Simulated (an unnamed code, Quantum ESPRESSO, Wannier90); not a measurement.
# straight chain of alternating Pt and H, spacing 1.45 Å: Wannier functions and conductance, part 6 of 6

How many channels does the wire offer, and does a small Wannier basis get them right? The wire: straight chain of alternating Pt and H, spacing 1.45 Å.

Quantum ESPRESSO 7.5 and Wannier90 3.1.0; plane-wave DFT, PBE, GBRV ultrasoft pseudopotentials; cross-check by the unnamed code with PAW datasets.

So far. Step 6 (Localisation, bands and conductance, with dis_win_max − …): The outer window must hold at least num_wann states at every k: widen it, with enough bands computed to fill it. Step 9 (Wannier functions and transport): Bands and channels are those of the Wannier model: bands that were not projected, and all outside the frozen window, are missing or only approximate.

### Step 13. Cross-check with the unnamed code

As a check, the same structure is run in the unnamed code.

Level of this step: plane-wave DFT, PBE, unnamed-code PAW (unnamed code).

System of this step: straight chain of alternating Pt and H, spacing 1.45 Å, 2 periods. The cell holds 4 atoms: 2 Pt and 2 H. Cell: a = 8.000 Å, b = 8.000 Å, c = 5.811 Å, α = 90.0°, β = 90.0°, γ = 90.0°. Vacuum lies along a and b. The structure's axis is c.

File input.yaml:

```yaml
crystal:
  lattice:
    - [8.0, 0.0, 0.0]
    - [0.0, 8.0, 0.0]
    - [0.0, 0.0, 5.8112]
  atoms:
    - { symbol: Pt, position: [0.0, 0.0, 0.0] }
    - { symbol: H, position: [0.0, 0.0, 0.25] }
    - { symbol: Pt, position: [0.0, 0.0, 0.5] }
    - { symbol: H, position: [0.0, 0.0, 0.75] }
kpoints:
  mp_grid: { grid: [1, 1, 12] }
hamiltonian:
  xc: pbe
scf:
  occupations: { method: fermi_dirac, width: 0.05 }
  convergence: { dr2_threshold: 1.0e-08 }
output:
  transmission:
    leads: [[0, 0]]
    e_range: [-4.0, 2.0]
    de: 0.05
    kmesh: [1, 1]
    reduced_basis: true
```

Run with:

```bash
$ dft run input.yaml --threads 4 --pin off --max-ram 12288MiB --backend cpu --events-out ev --progress --plain --runs-dir out
```

Numbers of over 12 decimals in the logs are rounded to 6 here.

The program printed:

```text
Engine: dft, x86_64-unknown-linux-gnu
Pseudopotentials: kind: paw
Pseudopotential: Pt, paw, valence charge 18, recommended cutoff 420 eV (normal), Pt.paw
Pseudopotential: H, paw, valence charge 1, recommended cutoff 420 eV (normal), H.paw
Functional definition: PBE
  parameter kappa = 0.804
  parameter beta = 0.066725
  exchange = pbe_x(kappa = kappa, mu = beta*pi^2/3)
  correlation = pbe_c(beta = beta)
Crystal: 4 atoms, lattice volume = 371.917 Å³
Basis set: ecut = 420 eV, 7323 PW (Γ)
Bands: 23, of which v1, the nominal top of the filled ones, is band 19 counted from 1 (18 counted from 0)
Symmetry: 32 space group operations
Space group: P4/mmm (ITA 123), of the structure as read, at distance tolerance 7.2e-5 Å
k-points: 7 of 12
Non-local potential: Pt, projectors of the file, l = 0: 3, l = 1: 2, l = 2: 2, l = 3: 1
Non-local potential: H, projectors of the file, l = 0: 2, l = 1: 1
PAW form: soft (Blöchl's): semilocal exchange-correlation on the pseudo side does not see the compensation charge
PAW one-centre angular grid: Pt, 590 points (default); XC on 64 Gauss nodes
PAW one-centre angular grid: H, 110 points (default); XC on 64 Gauss nodes
Initial density: superposition of atomic densities (neutral atoms: chi_scale 0, normalization atom), corrected by the library's trained network
Initial wavefunctions: pseudopotential atomic-orbital guess
Functional: x = pbe(κ = 0.804, μ = 0.219515), c = pbe(β = 0.066725)
SCF iter   1: F=—  HF=-25070.140110 eV  |F-HF|=—  |Δ(HF+E_count)|=         —  Δρ=2.69e-2  dr2=1.73e0  ethr=1.77e-3  ⟨swp⟩=6.1  Hψ=726  notcnv=0
preconditioner: auto → LDOS  [metal: Δε(μ)=0.031 eV  Ē_g=5.652 eV  σ=0.050 eV  W_gap=0.15  n_scr=38 (ndim 8)  ℏωp=9.0 eV  f_vac=0.746  D(μ)=20.55/eV (n_scr^D=188)  β→1.0]
SCF iter   2: F=—  HF=-25070.220521 eV  |F-HF|=—  |Δ(HF+E_count)|=   8.04e-2  Δρ=2.67e-2  dr2=1.01e0  ethr=1.77e-3  ⟨swp⟩=2.9  Hψ=388  notcnv=0
SCF iter   3: F=—  HF=-25069.891867 eV  |F-HF|=—  |Δ(HF+E_count)|=   3.29e-1  Δρ=9.27e-3  dr2=8.68e-2  ethr=1.77e-3  ⟨swp⟩=3.3  Hψ=363  notcnv=0
SCF iter   4: F=—  HF=-25069.887871 eV  |F-HF|=—  |Δ(HF+E_count)|=   4.00e-3  Δρ=4.70e-3  dr2=5.33e-2  ethr=2.29e-4  ⟨swp⟩=3.1  Hψ=323  notcnv=0
SCF iter   5: F=—  HF=-25069.882294 eV  |F-HF|=—  |Δ(HF+E_count)|=   5.58e-3  Δρ=2.44e-3  dr2=1.23e-2  ethr=1.40e-4  ⟨swp⟩=2.0  Hψ=179  notcnv=0
SCF iter   6: F=—  HF=-25069.880157 eV  |F-HF|=—  |Δ(HF+E_count)|=   2.14e-3  Δρ=5.79e-4  dr2=7.05e-4  ethr=3.24e-5  ⟨swp⟩=2.1  Hψ=229  notcnv=0
SCF iter   7: F=—  HF=-25069.880037 eV  |F-HF|=—  |Δ(HF+E_count)|=   1.21e-4  Δρ=1.48e-4  dr2=4.79e-5  ethr=1.86e-6  ⟨swp⟩=2.1  Hψ=280  notcnv=0
SCF iter   8: F=—  HF=-25069.880047 eV  |F-HF|=—  |Δ(HF+E_count)|=   1.07e-5  Δρ=4.08e-5  dr2=2.62e-6  ethr=1.26e-7  ⟨swp⟩=2.6  Hψ=235  notcnv=0
SCF iter   9: F=—  HF=-25069.880096 eV  |F-HF|=—  |Δ(HF+E_count)|=   4.93e-5  Δρ=1.89e-5  dr2=5.24e-7  ethr=6.90e-9  ⟨swp⟩=1.3  Hψ=163  notcnv=0
SCF iter  10: F=-25069.880096 eV  HF=-25069.880096 eV  |F-HF|=3.39e-9  |Δ(HF+E_count)|=   9.57e-8  Δρ=2.05e-6  dr2=5.84e-9  ethr=2.63e-11  ⟨swp⟩=2.3  Hψ=476  notcnv=0
SCF 1 converged in 10 iterations: F = -25069.880096 eV  dr2 = 5.84e-9
  greatest PAW one-centre occupation: 1.000 electrons in one spin orbital (limit 2), on the Pt atom at site 2 (counted from 0), in its partial waves of l = 0
transmission: 8 of 48 steps passed
transmission: 16 of 48 steps passed
[...]
transmission: 48 of 48 steps passed
SCF converged after 10 iterations
Free energy (F): -25069.880096 eV
Harris-Foulkes:  -25069.880096 eV  (|F-HF|=3.39e-9)
Internal energy: -25069.733259 eV  (E = F + TS)
E sigma→0 (E₀):  -25069.806678 eV
Entropy (-TS):   -0.146837 eV (-36.709 meV/atom)
Fermi energy:    -4.083200 eV
--- Per-component energies (eV) ---
  E_band       = -1185.200849
  E_kinetic    = 1313.396590
  E_local      = -11011.979588  (includes V_loc(G=0)·N_el)
  E_nonlocal   = 409.803095
  E_hartree    = 4655.994253
  E_xc         = -538.448808
  E_vxc        = -623.966682  (∫ρ·V_xc dr)
  E_paw        = -18913.023978  (= ΣΔE_a)
  E_vpaw       = -584.438862  (= ΣTr[D̂ρ^β])
  E_aug_tail   = -0.002497  (compensation charges beyond the density's cutoff)
  E_ewald      = -985.472327
  E_smearing   = -0.146837  (= −TS)
  E_closure    = 0.000000  (closes the sum)
  Σ components = -25069.880096   (vs F -25069.880096, Δ=0.00e0)
--- Band table (eV; the first three rows and the last of 7) ---
  k-point 0: bands = [... 15 lower, -4.4930, -4.1431, -4.1426, -4.0523, -4.0523, -0.2689, 0.2494, 0.2494]
  k-point 1: bands = [... 15 lower, -4.3453, -4.1493, -4.1488, -4.1042, -4.1042, 0.0027, 0.3120, 0.3120]
  k-point 2: bands = [... 15 lower, -4.2493, -4.2493, -4.1676, -4.1670, -4.0814, 0.4908, 0.4908, 0.7592]
  k-point 6: bands = [... 15 lower, -4.3229, -4.3215, -4.3215, -4.1568, -4.1568, 1.9553, 1.9553, 1.9553]
--- Transmission ---
  basis      : 561 plane waves across, 8 finite elements along
  points     : 1, standing for a mesh of 1 x 1
  energies   : 121 from -4.000000 to 2.000000 eV about the Fermi level, 0.050000 eV apart; the leads are filled to 0.000000 eV, and channels, transmission and decay are at 0.000000 eV
  crystal 0  : H2Pt2, at the sites [0, 0], period 5.8112 Å: whole cells are its period
    offset         : up to 0.0000 Å between an atom of the period and one for which it stands
    channels       : 4.000000e0 a spin
    conductance    : none, the energies end too early or step too widely for 300 K: set another output.transmission.e_range or a lower de, or, where they end at an eighth of basis.ecutwfc, a higher one
```

Run time: 10 s. Hardware: 4 threads of Intel Xeon Platinum 8488C (Sapphire Rapids), shared host; peak memory 0.61 GiB; 38 s of CPU time.

Read from the output:

| Quantity | Value |
| --- | --- |
| free energy | -25069.8801 eV |
| energy at zero smearing | -25069.8067 eV |
| smearing term TS | 0.1468 eV |
| Fermi energy | -4.083 eV |
| symmetry operations | 32 |
| lead channels at the Fermi level, one spin | 4 |

Per spin. Open channels against energy, zero at the Fermi level:

| energy (eV) | open channels |
| --- | --- |
| -4.000 | 1 |
| -3.800 | 1 |
| -3.600 | 1 |
| -3.400 | 1 |
| -3.200 | 1 |
| -3.000 | 1 |
| -2.800 | 1 |
| -2.600 | 1 |
| -2.400 | 1 |
| -2.200 | 1 |
| -2.000 | 0 |
| -1.800 | 2 |
| -1.600 | 2 |
| -1.400 | 2 |
| -1.200 | 2 |
| -1.000 | 2 |
| -0.800 | 2 |
| -0.600 | 2 |
| -0.400 | 6 |
| -0.200 | 6 |
| 0.000 | 4 |
| 0.200 | 0 |

### Step 14. The arithmetic

4 channels × 77.48 µS = 310 µS, a two-terminal resistance of 12.906/4 = 3.23 kΩ whatever the wire's length, as long as nothing scatters.

### Step 15. Outcome

| Quantity | Value |
| --- | --- |
| open channels at the Fermi level, per spin | 4 |
| total spread | 14.5 Å² |
| gauge-invariant spread | 11.4 Å² |
| largest band misfit in the frozen window | 0.00165 eV |
| channels at the Fermi level by the unnamed code | 4 |

The wire offers 4 channels per spin at the Fermi level. Between -4 and 1.5 eV the channel count from Wannier functions equals that from the unnamed code's layer matching at 97 % of the energies; outside the frozen window the Wannier bands are not held to the plane-wave ones. A band edge of the lead lies within 0.06 eV of the Fermi level, so the channel count there hangs on small shifts and on temperature. Each plane-wave level in the frozen window has a Wannier level within 0.01 eV; this test doesn't see extra bands that a model may add. The wire is perfect, so the conductance only counts bands: each channel, with its partner of the other spin, carries G₀ = 2e²/h. It was run without spin polarisation, which was not tested. Spin-orbit coupling is left out; depending on the atoms that carry the levels of interest, it can split and shift them by tenths of an eV to an eV or more.

[Logs are printed without paths, hosts, clocks, repeated set-up lines and the standing remarks that a program may print on its own settings, such as how far it seeks lower states.]

[Hosts, paths, dates, database ids (printed as entryN), source tags and the programs' standing remarks are cut or masked in the printed files.]

[Maps of the electrostatic potential energy from the unnamed code leave out the sawtooth potential of an applied field or a dipole correction, so their vacuum need not be flat; planar profiles and work functions include it.]
